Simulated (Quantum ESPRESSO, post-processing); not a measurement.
# 1T-BiTeBr, 1 layer, stepped through the field along the normal, part 4 of 4

Wanted: a table for 1T-BiTeBr, 1 layer against the field along the normal, and what can be fitted to it.

Quantum ESPRESSO 7.5; plane-wave DFT, PBE, GBRV ultrasoft pseudopotentials.

So far. Step 2 (Relaxing cell and ions of the reference):  The last row is no step: it is a fresh SCF in the final cell with a new plane-wave basis, -0 meV from the row before. Step 5 (Band structure, 0 V/Å): Along this path the valence top lies between K and Γ and the conduction bottom at Γ.

## Step 7: SCF with pw.x, 0.4 V/Å

m9.scf.in

```
&control
  prefix = 'm9.scf'
  outdir = './out'
  pseudo_dir = './pseudo'
  calculation = 'scf'
  tprnfor = .true.
  tefield = .true.
  dipfield = .true.
/
&system
  ibrav = 0
  nat = 3
  ntyp = 3
  ecutwfc = 40
  ecutrho = 200
  occupations = 'smearing'
  smearing = 'fd'
  degauss = 0.002
  edir = 3
  emaxpos = 0.97
  eopreg = 0.04
  eamp = 0.00777876
  nbnd = 20
/
&electrons
  conv_thr = 1e-09
  mixing_beta = 0.4
  electron_maxstep = 120
  mixing_mode = 'plain'
  startingpot = 'file'
/
ATOMIC_SPECIES
  Br  79.9040  br_pbe_v1.4.uspp.F.UPF
  Bi  208.9804  bi_pbe_v1.uspp.F.UPF
  Te  127.6000  te_pbe_v1.uspp.F.UPF
CELL_PARAMETERS angstrom
  4.27206169500000 0.00000000000000 0.00000000000000
  -2.13603084800000 3.69971395500000 0.00000000000000
  0.00000000000000 0.00000000000000 20.11082310000000
ATOMIC_POSITIONS crystal
  Br  0.666666666700 0.333333333300 0.408191970500
  Bi  0.000000000000 0.000000000000 0.499600689300
  Te  0.333333333300 0.666666666700 0.587668201900
K_POINTS automatic
  6 6 1 0 0 0
```

Started as:

```console
cp -r out/m0.scf.save out/m9.scf.save
OMP_NUM_THREADS=1 mpirun -n 4 pw.x -nk 2 -in m9.scf.in > m9.scf.out
```

What it wrote:

```text
[banner, memory and clock lines left out]
Program PWSCF v.7.5 starts
[...]
number of electrons       =        28.00
     number of Kohn-Sham states=           20
     kinetic-energy cutoff     =      40.0000  Ry
     charge density cutoff     =     200.0000  Ry
[...]
number of k points=    20  Fermi-Dirac smearing, width (Ry)=  0.0020
[...]
Dense  grid:   102639 G-vectors     FFT dimensions: (  40,  40, 180)
[...]
The initial density is read from file :
[...]
negative rho (up, down):  4.604E-02 0.000E+00
[...]
Starting wfcs are   17 randomized atomic wfcs +    3 random wfcs
[...]
negative rho (up, down):  4.645E-02 0.000E+00
[...]
estimated scf accuracy    <       0.25658823 Ry
[...]
negative rho (up, down):  4.636E-02 0.000E+00
[...]
estimated scf accuracy    <       3.23274882 Ry
[...]
negative rho (up, down):  4.624E-02 0.000E+00
[...]
estimated scf accuracy    <       0.01333568 Ry
[...]
negative rho (up, down):  4.617E-02 0.000E+00
[...]
estimated scf accuracy    <       0.00296200 Ry
[...]
negative rho (up, down):  4.613E-02 0.000E+00
[...]
estimated scf accuracy    <       0.00048876 Ry
[...]
negative rho (up, down):  4.609E-02 0.000E+00
[...]
estimated scf accuracy    <       0.00007053 Ry
[...]
negative rho (up, down):  4.608E-02 0.000E+00
[...]
estimated scf accuracy    <       0.00000198 Ry
[...]
negative rho (up, down):  4.609E-02 0.000E+00
[...]
estimated scf accuracy    <       0.00000036 Ry
[...]
negative rho (up, down):  4.609E-02 0.000E+00
[...]
estimated scf accuracy    <       0.00000008 Ry
[...]
negative rho (up, down):  4.609E-02 0.000E+00
[...]
estimated scf accuracy    <       0.00000001 Ry
[...]
negative rho (up, down):  4.609E-02 0.000E+00
[...]
estimated scf accuracy    <          1.8E-09 Ry
[...]
negative rho (up, down):  4.609E-02 0.000E+00
[...]
Computed dipole along edir(3) :
        Dipole                0.5021 Ry au,          1.2763 Debye
        Dipole field          0.0029 Ry au,
        E field amplitude [Ha a.u.]:  7.7788E-03
        Potential amp.        0.3529 Ry
        Total length         36.4838 bohr
[...]
the Fermi energy is    -1.5294 ev
!    total energy              =    -258.73228027 Ry
     estimated scf accuracy    <          4.7E-10 Ry
     smearing contrib. (-TS)   =      -0.00000000 Ry
     internal energy E=F+TS    =    -258.73228027 Ry
[...]
one-electron contribution =    -713.72247920 Ry
     hartree contribution      =     362.58025544 Ry
     xc contribution           =    -105.14918993 Ry
     ewald contribution        =     197.56546833 Ry
     electric field correction =      -0.00633491 Ry
     convergence has been achieved in  12 iterations
     negative rho (up, down):  4.609E-02 0.000E+00
[...]
Total force =     0.008169     Total SCF correction =     0.000158
[...]
```

Run time: 33 s. Hardware: 4 MPI ranks of Arm Neoverse V1, shared host; peak memory 0.64 GiB.

Numbers from this step:

| Quantity | Value |
| --- | --- |
| free energy | -3520.2320 eV |
| Fermi energy | -1.529 eV |
| dipole along the normal | 0.2657 e·Å |
| valence top, on the run's zero | -2.366 eV |
| conduction bottom, on the run's zero | -0.6192 eV |
| gap by band count | 1.747 eV |

## Step 8: SCF with pw.x, -0.4 V/Å

m10.scf.in is the input of step 7 with these lines changed:

```diff
@@ -1,3 +1,3 @@
 &control
-  prefix = 'm9.scf'
+  prefix = 'm10.scf'
   outdir = './out'
@@ -21,3 +21,3 @@
   eopreg = 0.04
-  eamp = 0.00777876
+  eamp = -0.00777876
   nbnd = 20
```

Started as:

```console
cp -r out/m0.scf.save out/m10.scf.save
OMP_NUM_THREADS=1 mpirun -n 4 pw.x -nk 2 -in m10.scf.in > m10.scf.out
```

What it wrote:

```text
[banner, memory and clock lines left out]
Program PWSCF v.7.5 starts
[...]
number of electrons       =        28.00
     number of Kohn-Sham states=           20
     kinetic-energy cutoff     =      40.0000  Ry
     charge density cutoff     =     200.0000  Ry
[...]
number of k points=    20  Fermi-Dirac smearing, width (Ry)=  0.0020
[...]
Dense  grid:   102639 G-vectors     FFT dimensions: (  40,  40, 180)
[...]
The initial density is read from file :
[...]
negative rho (up, down):  4.604E-02 0.000E+00
[...]
Starting wfcs are   17 randomized atomic wfcs +    3 random wfcs
[...]
negative rho (up, down):  4.575E-02 0.000E+00
[...]
estimated scf accuracy    <       0.27422283 Ry
[...]
negative rho (up, down):  4.618E-02 0.000E+00
[...]
estimated scf accuracy    <       3.28036561 Ry
[...]
negative rho (up, down):  4.606E-02 0.000E+00
[...]
estimated scf accuracy    <       0.00887454 Ry
[...]
negative rho (up, down):  4.603E-02 0.000E+00
[...]
estimated scf accuracy    <       0.00112897 Ry
[...]
negative rho (up, down):  4.599E-02 0.000E+00
[...]
estimated scf accuracy    <       0.00017149 Ry
[...]
negative rho (up, down):  4.598E-02 0.000E+00
[...]
estimated scf accuracy    <       0.00001341 Ry
[...]
negative rho (up, down):  4.598E-02 0.000E+00
[...]
estimated scf accuracy    <       0.00000209 Ry
[...]
negative rho (up, down):  4.598E-02 0.000E+00
[...]
estimated scf accuracy    <       0.00000027 Ry
[...]
negative rho (up, down):  4.598E-02 0.000E+00
[...]
estimated scf accuracy    <          5.4E-09 Ry
[...]
negative rho (up, down):  4.598E-02 0.000E+00
[...]
Computed dipole along edir(3) :
        Dipole               -0.2401 Ry au,         -0.6103 Debye
        Dipole field         -0.0014 Ry au,
        E field amplitude [Ha a.u.]: -7.7788E-03
        Potential amp.       -0.4650 Ry
        Total length         36.4838 bohr
[...]
the Fermi energy is    -1.4485 ev
!    total energy              =    -258.72818585 Ry
     estimated scf accuracy    <          7.3E-10 Ry
     smearing contrib. (-TS)   =      -0.00000000 Ry
     internal energy E=F+TS    =    -258.72818585 Ry
[...]
one-electron contribution =    -713.40740562 Ry
     hartree contribution      =     362.25947192 Ry
     xc contribution           =    -105.14232277 Ry
     ewald contribution        =     197.56546833 Ry
     electric field correction =      -0.00339771 Ry
     convergence has been achieved in  10 iterations
     negative rho (up, down):  4.598E-02 0.000E+00
[...]
Total force =     0.007130     Total SCF correction =     0.000103
[...]
```

Run time: 31 s. Hardware: 4 MPI ranks; peak memory 0.63 GiB; 2 min of CPU time.

Numbers from this step:

```
free energy                          : -3520.1763 eV
Fermi energy                         : -1.448 eV
dipole along the normal              : -0.1271 e·Å
valence top, on the run's zero       : -2.613 eV
conduction bottom, on the run's zero : -0.8339 eV
gap by band count                    : 1.779 eV
```

## Step 9: The series side by side

The series in one table, energies over the lowest:

| the field along the normal | dipole (e Å) | gap along the path (eV) | upper vacuum line at the top atoms, over the zero (eV) | lower vacuum line at the bottom atoms, over the zero (eV) | energy (eV) |
| --- | --- | --- | --- | --- | --- |
| -0.4 V/Å | -0.1271 | 1.739 | 6.261 | 6.251 | 0.0557 |
| -0.3 V/Å | -0.07768 | 1.736 | 6.13 | 6.324 | 0.0659 |
| -0.2 V/Å | -0.02844 | 1.732 | 6 | 6.397 | 0.0713 |
| -0.1 V/Å | 0.02078 | 1.729 | 5.872 | 6.471 | 0.0716 |
| -0.05 V/Å | 0.04528 | 1.727 | 5.809 | 6.508 | 0.0700 |
| 0 V/Å | 0.06981 | 1.725 | 5.746 | 6.545 | 0.0671 |
| 0.05 V/Å | 0.09431 | 1.723 | 5.683 | 6.583 | 0.0630 |
| 0.1 V/Å | 0.1188 | 1.721 | 5.621 | 6.621 | 0.0577 |
| 0.2 V/Å | 0.1678 | 1.717 | 5.498 | 6.698 | 0.0433 |
| 0.3 V/Å | 0.2167 | 1.712 | 5.376 | 6.775 | 0.0241 |
| 0.4 V/Å | 0.2657 | 1.708 | 5.255 | 6.854 | 0.0000 |

## Step 10: A check by hand

4πα/A = 180.95 × 0.4902 e Å²/V / 15.805 Å² = 5.61 Å.

In linear response the energy changes by −(p₀ + p)E/2: at 0.2 V/Å, −(0.0698 + 0.1678) × 0.2/2 = -0.0238 eV; the runs give -0.0238 eV.

## Step 11: Results

```json
{"4πα/A from the weak fields": "5.61 Å", "gap along the path, at -0.4 V/Å and at 0.4 V/Å": "1.74, 1.71 eV", "upper vacuum line at the top atoms, over the zero, at -0.4 V/Å and at 0.4 V/Å": "6.26, 5.26 eV", "lower vacuum line at the bottom atoms, over the zero, at -0.4 V/Å and at 0.4 V/Å": "6.25, 6.85 eV"}
```

What this shows: The series holds 11 members; 4πα/A from the weak fields: 5.61 Å (PBE, GBRV ultrasoft). The strongest fields leave the weak-field line by 0.4 % of the induced dipole. From -0.4 V/Å to 0.4 V/Å the gap along the path falls from 1.74 to 1.71 eV. From -0.4 V/Å to 0.4 V/Å the upper vacuum line at the top atoms, over the zero falls from 6.26 to 5.26 eV. From -0.4 V/Å to 0.4 V/Å the lower vacuum line at the bottom atoms, over the zero rises from 6.25 to 6.85 eV. Ions are held; semilocal gaps are too small; in strong fields empty levels can belong to the vacuum.

[Logs are printed without paths, hosts, clocks, repeated set-up lines and the standing remarks that a program may print on its own settings, such as how far it seeks lower states.]

[Hosts, paths, dates, database ids (printed as entryN), source tags and the programs' standing remarks are cut or masked in the printed files.]

[Maps of the electrostatic potential energy from the unnamed code leave out the sawtooth potential of an applied field or a dipole correction, so their vacuum need not be flat; planar profiles and work functions include it.]
